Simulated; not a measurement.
# What other settings do to the phonons of Nb2NF2 monolayer, part 2 of 2

Wanted: the effect of changed and faulty phonon settings on Nb2NF2 monolayer.

DFT PBE, scalar-relativistic, plane waves, PAW.

So far, highest frequency on the path or at a solved wavevector (cm⁻¹): step 3 (the dispersion) 643.

### 5. Test: response accuracy low

The change under test: response accuracy low. The key sets when the response loops end. Against the base run the input also has a 2×2×1 q mesh.

input.yaml

```yaml
crystal:
  lattice:
    - [3.2735700569, 0.0, 0.0]
    - [-1.6367850284, 2.8349948303, 0.0]
    - [0.0, 0.0, 33.2]
  atoms:
    - { symbol: "N", position: [0.0, 0.0, 0.3012048193] }
    - { symbol: Nb, position: [0.3333333333, 0.6666666667, 0.3318289633] }
    - { symbol: Nb, position: [0.6666666667, 0.3333333333, 0.2705806753] }
    - { symbol: F, position: [0.6666666667, 0.3333333333, 0.3715046654] }
    - { symbol: F, position: [0.3333333333, 0.6666666667, 0.2309049732] }
  periodic: [true, true, false]
kpoints:
  mp_grid: { grid: [12, 12, 1] }
hamiltonian:
  xc: pbe
scf:
  occupations: { method: methfessel_paxton, width: 0.15 }
output:
  eigenvalues: true
phonons:
  method: dfpt
  qmesh: [2, 2, 1]
  temperatures: { t_max: 1000, t_step: 50 }
  qpath:
    path:
      - [0.0, 0.0, 0.0]
      - [0.5, 0.0, 0.0]
      - [0.33333333, 0.33333333, 0.0]
      - [0.0, 0.0, 0.0]
    npoints: 10
  response_accuracy: low
```

Launch:

```sh
> dft run input.yaml --threads 8 --pin off --max-ram 14336MiB --backend cpu --events-out ev --progress --plain --runs-dir out
```

Numbers of over 12 decimals in the logs are rounded to 6 here.

Log:

```text
[...]
Crystal: 5 atoms, lattice volume = 308.114 Å³
Basis set: ecut = 420 eV, 6135 PW (Γ), exchange–correlation on 48×48×450 points (8 copies of the dense FFT grid, shifted against one another)
Bands: 28, of which v1, the nominal top of the filled ones, is band 23 counted from 1 (22 counted from 0)
Symmetry: 12 space group operations
k-points: 19 of 144 (irreducible under 6 space group operations, time reversal used)
[...]
SCF iter   1: F=—  HF=-11108.532962 eV  |F-HF|=—  |Δ(HF+E_count)|=         —  Δρ=4.71e-3  dr2=4.30e-2  ethr=1.77e-3  ⟨swp⟩=11.7  Hψ=3866  notcnv=0
[...]
SCF iter  10: F=-11108.529466 eV  HF=-11108.529466 eV  |F-HF|=3.09e-11  |Δ(HF+E_count)|=  7.06e-10  S|Δr|=    0.00e0  Δρ=2.25e-8  dr2=6.22e-13  ethr=1.00e-12  ⟨swp⟩=17.9  Hψ=4467  notcnv=0
SCF 1 converged in 10 iterations: F = -11108.529466 eV  dr2 = 6.22e-13
[...]
SCF converged after 10 iterations
[...]
Free energy (F): -11108.529466 eV
[...]
Internal energy: -11108.533694 eV  (E = F + TS)
E sigma→0 (E₀):  -11108.530523 eV
Entropy (-TS):   0.004228 eV (0.846 meV/atom)
Fermi energy:    -3.940490 eV
[...]
--- Band table (eV; the first three rows and the last of 19) ---
  k-point 0: bands = [... 19 lower, -9.8475, -6.1868, -6.1868, -4.0623, -3.6367, -2.7211, -2.7211, -2.3178, ... 1 higher]
  k-point 1: bands = [... 19 lower, -9.8182, -6.3138, -6.0574, -4.1086, -3.4616, -2.8381, -2.7279, -2.5671, ... 1 higher]
  k-point 2: bands = [... 19 lower, -9.7982, -6.5957, -5.6972, -4.2909, -3.3914, -2.6813, -2.6083, -2.4786, ... 1 higher]
  k-point 18: bands = [... 19 lower, -9.9514, -5.3999, -5.3999, -5.3605, -2.2849, -2.2849, -1.9622, -0.9340, ... 1 higher]
[...]
ASR residual: 9.157e-5 → 0.000e0 eV/Å²; symmetrization residual: 8.943e-5 eV/Å²
[...]
ASR residual per site (eV/Å²): 8.45e-5 8.73e-5 9.16e-5 8.42e-5 7.63e-5
[...]
--- Phonons (arbitrary-q DFPT): 2 irreducible q on the 2×2×1 mesh ---
[...]
interpolated dispersion: 31 rows × 15 modes
[...]
```

The job ended after 2.5 min (8 threads of Arm Neoverse V1, shared host; peak memory 1.7 GiB).

This step gave:

```
sum-rule residual before enforcement                    : 9.16e-5 eV/Å²
highest frequency on the path or at a solved wavevector : 633.5 cm⁻¹
```

Frequencies (cm⁻¹) solved at each irreducible wavevector; negative means imaginary. Frequencies by wavevector, by row:

```
q in reciprocal lattice units  star  mode 1  mode 2  mode 3  mode 4  mode 13  mode 14  mode 15
                        0 0 0     1       0       0       0   154.3    418.4    625.8    625.8
                     0 -0.5 0     3  -163.4   -61.8   163.8   175.2    439.4    618.5    633.5
```

Patterns of degenerate modes are one choice out of their space. The modes at Γ (shares of kinetic energy by element, %):

```
mode  frequency (cm⁻¹)  symmetry  N %  Nb %  F %
   1               0.0  acoustic    6    78   16
   2               0.0  acoustic    6    78   16
   3               0.0  acoustic    6    78   16
   4             154.3        Eg    0    63   37
   5             154.3        Eg    0    63   37
   6             209.6        Eu    0    16   84
   7             209.6        Eu    0    16   84
   8             240.9        Eg    0    37   63
   9             240.9        Eg    0    37   63
  10             271.7       A1g    0    48   52
  11             324.0       A2u   76    14    9
  12             391.5       A2u   18     8   75
  13             418.4       A1g    0    52   48
  14             625.8        Eu   94     6    0
  15             625.8        Eu   94     6    0
```

With response accuracy low the modes at Γ move by less than 0.1 cm⁻¹.

### 6. Test: Gaussian smearing 0.3 eV

The change under test: Gaussian smearing 0.3 eV. Smearing changes how the states near the Fermi level or the gap screen a displacement. Against the base run the input also has a 2×2×1 q mesh.

input.yaml, as its differences from that of step 5:

```diff
@@ -17,3 +17,3 @@
 scf:
-  occupations: { method: methfessel_paxton, width: 0.15 }
+  occupations: { method: gaussian, width: 0.3 }
 output:
@@ -31,2 +31 @@
     npoints: 10
-  response_accuracy: low
```

Log:

```text
[...]
Crystal: 5 atoms, lattice volume = 308.114 Å³
Basis set: ecut = 420 eV, 6135 PW (Γ), exchange–correlation on 48×48×450 points (8 copies of the dense FFT grid, shifted against one another)
Bands: 28, of which v1, the nominal top of the filled ones, is band 23 counted from 1 (22 counted from 0)
Symmetry: 12 space group operations
k-points: 19 of 144 (irreducible under 6 space group operations, time reversal used)
[...]
SCF iter   1: F=—  HF=-11108.578162 eV  |F-HF|=—  |Δ(HF+E_count)|=         —  Δρ=4.57e-3  dr2=3.88e-2  ethr=1.77e-3  ⟨swp⟩=11.7  Hψ=8311  notcnv=0
automatic band count: the SCF goes on with 33 bands, as 28 were too few: they end inside the smearing window of the response
[...]
SCF iter   2: F=—  HF=-11108.577965 eV  |F-HF|=—  |Δ(HF+E_count)|=   1.98e-4  Δρ=2.16e-3  dr2=8.74e-3  ethr=8.61e-5  ⟨swp⟩=3.3  Hψ=1527  notcnv=0  defer=28
[...]
SCF iter  10: F=-11108.575486 eV  HF=-11108.575486 eV  |F-HF|=9.09e-11  |Δ(HF+E_count)|=  4.00e-11  Δρ=1.43e-8  dr2=3.38e-13  ethr=1.00e-12  ⟨swp⟩=25.0  Hψ=5393  notcnv=0
SCF 1 converged in 10 iterations: F = -11108.575486 eV  dr2 = 3.38e-13
[...]
SCF converged after 10 iterations
Free energy (F): -11108.575486 eV
[...]
Internal energy: -11108.476247 eV  (E = F + TS)
E sigma→0 (E₀):  -11108.525867 eV
Entropy (-TS):   -0.099239 eV (-19.848 meV/atom)
Fermi energy:    -3.934006 eV
[...]
--- Band table (eV; the first three rows and the last of 19) ---
  k-point 0: bands = [... 19 lower, -9.8344, -6.1692, -6.1692, -4.0508, -3.6236, -2.7034, -2.7034, -2.3075, ... 6 higher]
  k-point 1: bands = [... 19 lower, -9.8050, -6.2965, -6.0397, -4.0960, -3.4469, -2.8230, -2.7099, -2.5554, ... 6 higher]
  k-point 2: bands = [... 19 lower, -9.7842, -6.5790, -5.6794, -4.2765, -3.3754, -2.6626, -2.5973, -2.4663, ... 6 higher]
  k-point 18: bands = [... 19 lower, -9.9266, -5.3826, -5.3826, -5.3447, -2.2683, -2.2683, -1.9476, -0.9177, ... 6 higher]
  ° read free of the cell's end (the report's vacuum.weakly_bound_levels)
[...]
ASR residual: 3.594e-5 → 0.000e0 eV/Å²; symmetrization residual: 7.306e-6 eV/Å²
[...]
ASR residual per site (eV/Å²): 3.59e-5 2.33e-5 3.28e-5 1.41e-5 1.37e-5
[...]
--- Phonons (arbitrary-q DFPT): 2 irreducible q on the 2×2×1 mesh ---
[...]
interpolated dispersion: 31 rows × 15 modes
[...]
```

Wall time 3.2 min (8 threads); peak memory 1.8 GiB; 24 min of CPU time.

This step gave:

```
sum-rule residual before enforcement                    : 3.59e-5 eV/Å²
lowest frequency on the path                            : -167.0 cm⁻¹
highest frequency on the path or at a solved wavevector : 633.9 cm⁻¹
highest optical mode at the zone centre (no LO-TO term) : 626.0 cm⁻¹
lowest optical zone-centre mode                         : 149.3 cm⁻¹
lowest mode on the q mesh (acoustic modes at Γ apart)   : -167.0 cm⁻¹
```

Frequencies (cm⁻¹) solved at each irreducible wavevector; negative means imaginary. Frequencies by wavevector, by row:

```
q in reciprocal lattice units  star  mode 1  mode 2  mode 3  mode 4  mode 13  mode 14  mode 15
                        0 0 0     1       0       0       0   149.3    398.2      626      626
                     0 -0.5 0     3    -167     -63   159.1   168.2    416.7    618.9    633.9
```

Patterns of degenerate modes are one choice out of their space. Modes at Γ, with each element's share of the kinetic energy:

```
mode  frequency (cm⁻¹)  symmetry  N %  Nb %  F %
   1               0.0  acoustic    6    78   16
   2               0.0  acoustic    6    78   16
   3               0.0  acoustic    6    78   16
   4             149.3        Eg    0    66   34
   5             149.3        Eg    0    66   34
   6             210.5        Eu    0    16   84
   7             210.5        Eu    0    16   84
   8             238.8        Eg    0    34   66
   9             238.8        Eg    0    34   66
  10             245.8       A1g    0    61   39
  11             326.6       A2u   79    14    7
  12             388.2       A2u   15     8   77
  13             398.2       A1g    0    39   61
  14             626.0        Eu   94     6    0
  15             626.0        Eu   94     6    0
```

With Gaussian smearing 0.3 eV the modes at Γ move by up to 25.8 cm⁻¹.

### 7. Outcome

```json
{"highest optical mode at the zone centre (no LO-TO term), base": "626 cm⁻¹", "lowest optical zone-centre mode, base": "154 cm⁻¹", "highest optical mode at the zone centre (no LO-TO term), response accuracy low": "626 cm⁻¹", "lowest optical zone-centre mode, response accuracy low": "154 cm⁻¹", "highest optical mode at the zone centre (no LO-TO term), Gaussian smearing 0.3 eV": "626 cm⁻¹", "lowest optical zone-centre mode, Gaussian smearing 0.3 eV": "149 cm⁻¹"}
```

In words: Of the tests that ran, the largest move (25.8 cm⁻¹) comes with Gaussian smearing 0.3 eV. With three SCF iterations the run did not converge: too few SCF iterations. With response accuracy low the modes at Γ move by less than 0.1 cm⁻¹. With Gaussian smearing 0.3 eV the modes at Γ move by up to 25.8 cm⁻¹. The base run itself has imaginary modes: it ran to its end, but the structure is not a minimum. With no gap, or one that is small against the smearing, the frequencies hang on the k mesh and the smearing, most of all near Kohn anomalies. The phonon runs are without spin polarisation, although the cell has an odd electron count. In a sheet or slab the interpolated bending branch near Γ is rough, since the rotational sum rule isn't imposed. The starting cell was built on a prototype and not taken from a measurement. These are harmonic frequencies at zero temperature: anharmonic shifts, linewidths and thermal expansion are left out.

[Logs are printed without paths, hosts, clocks, repeated set-up lines and the standing remarks that a program may print on its own settings, such as how far it seeks lower states.]

[Hosts, paths, dates, database ids (printed as entryN), source tags and the programs' standing remarks are cut or masked in the printed files.]
